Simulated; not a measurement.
# Carriers in SiC (4H polytype, cell built by hand)

Aim: where do the bands of SiC (4H polytype, cell built by hand) have their extrema, how heavy are electrons and holes, and what Seebeck coefficient follows?

Calculated with an electronic-structure code; DFT r2SCAN, scalar-relativistic, plane waves, PAW; PAW set soft_1.

## (1) The starting structure

The structure is hexagonal, space group P6_3mc (No. 186). Conventional cell: a = 3.081 Å, b = 3.081 Å, c = 10.063 Å, α = 90.00°, β = 90.00°, γ = 120.00°. Nearest to Si lie 4 C at 1.89 Å. Nearest to C lie 4 Si at 1.89 Å. Nearest to C lie 4 Si at 1.89 Å. Farther neighbours are not listed.

## (2) A first look on a coarse mesh

A cheap first run: it tells metal from semiconductor and sets the mesh and the occupations of what follows.

Input file input.yaml:

```yaml
crystal:
  lattice:
    - [3.081, 0.0, 0.0]
    - [-1.5405, 2.668224, 0.0]
    - [0.0, 0.0, 10.062504]
  atoms:
    - { symbol: Si, position: [0.666667, 0.333333, 0.0] }
    - { symbol: Si, position: [0.0, 0.0, 0.25] }
    - { symbol: Si, position: [0.333333, 0.666667, 0.5] }
    - { symbol: Si, position: [0.0, 0.0, 0.75] }
    - { symbol: C, position: [0.666667, 0.333333, 0.1875] }
    - { symbol: C, position: [0.0, 0.0, 0.4375] }
    - { symbol: C, position: [0.333333, 0.666667, 0.6875] }
    - { symbol: C, position: [0.0, 0.0, 0.9375] }
kpoints:
  mp_grid: { grid: [6, 6, 2] }
hamiltonian:
  xc: r2scan
  pseudopotentials: { kind: paw, paw: { folder: soft_1 } }
scf:
  occupations: { method: gaussian, width: 0.1 }
output:
  forces: true
  stress: true
  eigenvalues: true
```

Command:

```console
$ dft run input.yaml --threads 4 --pin off --max-ram 10240MiB --backend cpu --events-out ev --progress --plain --runs-dir out
```

Numbers of over 12 decimals in the logs are rounded to 6 here.

The log of the run:

```text
Warning: the atoms were moved onto the symmetric positions of the space group found under crystal.symmetry.tolerance 1.0e-5 (fractional; no operation is sought that the atoms, as they stand in a round, miss by more than twice it, and no atom is moved by as much as it), and the run uses the moved positions. Before a round's move an operation carried an atom to 3.08e-6 Å from where it should land, the largest such dist [...]
Engine: dft, x86_64-unknown-linux-gnu
Pseudopotentials: kind: paw
Pseudopotential: Si, paw, valence charge 4, recommended cutoff 500 eV (meta_gga), soft_1/Si.paw
Pseudopotential: C, paw, valence charge 4, recommended cutoff 500 eV (meta_gga), soft_1/C.paw
Functional definition: r2SCAN
  parameter k0 = 0.174
  parameter k1 = 0.065
  parameter a1 = 4.9479
  exchange = r2scan_x(k0 = k0, k1 = k1, a1 = a1)
  correlation = r2scan_c
Crystal: 8 atoms, lattice volume = 82.722 Å³
Basis set: ecut = 500 eV, 2137 PW (Γ), exchange–correlation on 96×96×300 points (64 copies of the dense FFT grid, shifted against one another)
Bands: 24, of which v1, the nominal top of the filled ones, is band 16 counted from 1 (15 counted from 0)
Symmetry: 12 space group operations
Space group: P63mc (ITA 186), of the structure as read, at distance tolerance 4.4e-5 Å
k-points: 14 of 72
Non-local potential: Si, projectors of the file, l = 0: 2, l = 1: 2, l = 2: 1
Non-local potential: C, projectors of the file, l = 0: 2, l = 1: 2, l = 2: 1
PAW form: soft (Blöchl's): semilocal exchange-correlation on the pseudo side does not see the compensation charge
PAW frozen core: Si, regenerated for the run's functional (the file was generated under x = pbe(κ = 0.804, μ = 0.219515), c = pbe(β = 0.066725))
PAW frozen core: C, regenerated for the run's functional (the file was generated under x = pbe(κ = 0.804, μ = 0.219515), c = pbe(β = 0.066725))
PAW one-centre angular grid: Si, 302 points (default); XC on 160 Gauss nodes
PAW one-centre angular grid: C, 302 points (default); XC on 219 of its mesh's 2255 points in the sphere
Initial density: superposition of atomic densities (chi_scale 0.1, normalization cell, long waves kept (reshape's long-wave potential 0.00 eV rms))
Initial wavefunctions: pseudopotential atomic-orbital guess
Functional: x = r2scan, c = r2scan; τ floored in thin density (d = 2e-4 eV/Å³)
SCF iter   1: F=—  HF=-3569.691494 eV  |F-HF|=—  |Δ(HF+E_count)|=         —  Δρ=1.34e-1  dr2=1.81e1  dr2_τ=2.07e0  ethr=3.10e-3  ⟨swp⟩=6.4  Hψ=1905  notcnv=0
preconditioner: auto → none  [insulator: Δε(μ)=4.030 eV  Ē_g=13.563 eV  σ=0.100 eV  W_gap=1.00  n_scr=6 (ndim 8)  ℏωp=23.1 eV  f_vac=0.000  D(μ)=0.00/eV (n_scr^D=0)  ε∞_Penn≈3.9]
SCF iter   2: F=—  HF=-3565.112192 eV  |F-HF|=—  |Δ(HF+E_count)|=    4.58e0  Δρ=4.36e-2  dr2=7.88e-1  dr2_τ=4.06e-1  ethr=3.10e-3  ⟨swp⟩=4.2  Hψ=966  notcnv=0  defer=44
SCF iter   3: F=—  HF=-3565.257258 eV  |F-HF|=—  |Δ(HF+E_count)|=   1.45e-1  Δρ=2.01e-2  dr2=1.73e-1  dr2_τ=5.40e-3  ethr=2.46e-3  ⟨swp⟩=2.9  Hψ=621  notcnv=0  defer=18
automatic band count: iteration 3 solves 22 bands in place of 24: the levels show a gap, and the empty bands left out lie too high to hold charge; the band table lists the bands solved (type scf.n_extra_bands for more)
SCF iter   4: F=—  HF=-3565.296749 eV  |F-HF|=—  |Δ(HF+E_count)|=   3.95e-2  Δρ=4.28e-3  dr2=8.49e-3  dr2_τ=2.31e-4  ethr=5.41e-4  ⟨swp⟩=2.3  Hψ=410  notcnv=0  defer=18
SCF iter   5: F=—  HF=-3565.299125 eV  |F-HF|=—  |Δ(HF+E_count)|=   2.38e-3  Δρ=6.58e-4  dr2=4.26e-4  dr2_τ=1.71e-5  ethr=2.65e-5  ⟨swp⟩=2.5  Hψ=502  notcnv=0  defer=18
SCF iter   6: F=—  HF=-3565.299152 eV  |F-HF|=—  |Δ(HF+E_count)|=   2.70e-5  Δρ=1.58e-4  dr2=9.46e-6  dr2_τ=2.63e-7  ethr=1.33e-6  ⟨swp⟩=2.1  Hψ=450  notcnv=0  defer=18
SCF iter   7: F=—  HF=-3565.299157 eV  |F-HF|=—  |Δ(HF+E_count)|=   4.56e-6  Δρ=2.22e-5  dr2=3.83e-7  dr2_τ=1.88e-8  ethr=2.96e-8  ⟨swp⟩=2.0  Hψ=531  notcnv=0  defer=18
SCF iter   8: F=-3565.299157 eV  HF=-3565.299157 eV  |F-HF|=7.17e-8  |Δ(HF+E_count)|=   6.96e-8  Δρ=8.65e-6  dr2=9.79e-8  dr2_τ=7.00e-9  ethr=3.13e-10  ⟨swp⟩=12.1  Hψ=1924  notcnv=0
SCF 1 converged in 8 iterations: F = -3565.299157 eV  dr2 = 9.79e-8
  greatest PAW one-centre occupation: 0.659 electrons in one spin orbital (limit 2), on the C atom at site 6 (counted from 0), in its partial waves of l = 0
SCF converged after 8 iterations
Free energy (F): -3565.299157 eV
Harris-Foulkes:  -3565.299157 eV  (|F-HF|=7.17e-8)
Internal energy: -3565.299157 eV  (E = F + TS)
E sigma→0 (E₀):  -3565.299157 eV
Fermi energy:    10.743900 eV
--- Per-component energies (eV) ---
  E_band       = 102.108033
  E_kinetic    = 535.282435
  E_local      = -381.814449  (includes V_loc(G=0)·N_el)
  E_nonlocal   = 175.764470
  E_hartree    = 129.924499
  E_xc         = -405.836868
  E_vxc        = -471.333478  (∫ρ·V_xc dr)
  E_paw        = -2479.702047  (= ΣΔE_a)
  E_vpaw       = -37.544058  (= ΣTr[D̂ρ^β])
  E_aug_tail   = 0.000059  (compensation charges beyond the density's cutoff)
  E_vtau       = 21.904022  (kinetic-family band-sum trace: ∫τ·v_τ [+ j·A + Jᵃ·Aᵃ] dr)
  E_ewald      = -1138.512428
  E_core_change = -0.404828  (= ΣΔE_core)
  E_smearing   = -0.000000  (= −TS)
  E_closure    = 0.000000  (closes the sum)
  Σ components = -3565.299157   (vs F -3565.299157, Δ=0.00e0)
--- Forces (eV/Å), atoms counted from 1 ---
  atom   1  Si    -0.00000000    -0.00000000    -0.05928398
  atom   2  Si     0.00000000     0.00000000    -0.08488291
  atom   3  Si     0.00000000     0.00000000    -0.05928398
  atom   4  Si     0.00000000    -0.00000000    -0.08488291
  atom   5  C      0.00000000    -0.00000000     0.18040930
  atom   6  C      0.00000000    -0.00000000    -0.03622057
  atom   7  C      0.00000000     0.00000000     0.18040930
  atom   8  C      0.00000000     0.00000000    -0.03622057
  max |Σ_I F_I| component: 4.37e-5 eV/Å
--- Stress (GPa, compression-positive) ---
       -0.667853       0.000000       0.000000
        0.000000      -0.667853       0.000000
       -0.000000       0.000000       0.928957
  P = ⅓ Tr σ = -0.1356 GPa (-1.356 kbar)
--- Band table (eV; the first three rows and the last of 14) ---
  k-point 0: bands = [... 12 lower, 8.8339, 9.3894, 9.4490, 9.4490, 15.0430, 15.6378, 16.3017, 16.3026, ... 2 higher]
  k-point 1: bands = [... 12 lower, 9.2298, 9.2298, 9.2298, 9.2298, 15.2579, 15.2579, 16.7466, 16.7466, ... 2 higher]
  k-point 2: bands = [... 12 lower, 8.1455, 8.2335, 9.0383, 9.1920, 14.6890, 15.4220, 15.6874, 16.8597, ... 2 higher]
  k-point 13: bands = [... 12 lower, 6.5897, 6.5897, 6.8869, 6.8869, 13.1135, 13.1135, 16.7214, 16.7214, ... 2 higher]
```

The job ended after 10 s (4 threads of Intel Xeon at 2.50GHz (Skylake/Cascade Lake), shared host; peak memory 0.48 GiB).

The column dr2 measures how far the density is from self-consistency, as an energy; F and HF (Harris–Foulkes) agree once it is small.

A gap read on the k-mesh alone can miss the band edges.

This step gave:

| Property | Result |
| --- | --- |
| free energy | -3565.2992 eV |
| pressure | -0.1356 GPa |
| energy per atom | -445.6624 eV |
| volume per atom | 10.34 Å³/atom |
| VBM k | 0, 0, 0 |
| CBM k | 0, -0.5, 0 |
| gap on the ground-state mesh | 2.591 eV |
| direct gap on the ground-state mesh | 3.764 eV |

Force by atom:

```
atom  x (eV/Å)  y (eV/Å)  z (eV/Å)   size
 Si1     0.000     0.000    -0.059  0.059
 Si2     0.000     0.000    -0.085  0.085
 Si3     0.000     0.000    -0.059  0.059
 Si4     0.000     0.000    -0.085  0.085
  C5     0.000     0.000     0.180  0.180
  C6     0.000     0.000    -0.036  0.036
  C7     0.000     0.000     0.180  0.180
  C8     0.000     0.000    -0.036  0.036
```

The cell starts near rest (-0.1 GPa), and the mesh shows a gap of 2.59 eV.

(Part 1 of 4 ends here.)

[Launcher and loader lines and one remark on files are left out of these logs.]

[Logs are printed without paths, hosts, clocks, repeated set-up lines and the standing remarks that a program may print on its own settings, such as how far it seeks lower states.]

[Hosts, paths, dates, database ids (printed as entryN), source tags and the programs' standing remarks are cut or masked in the printed files.]
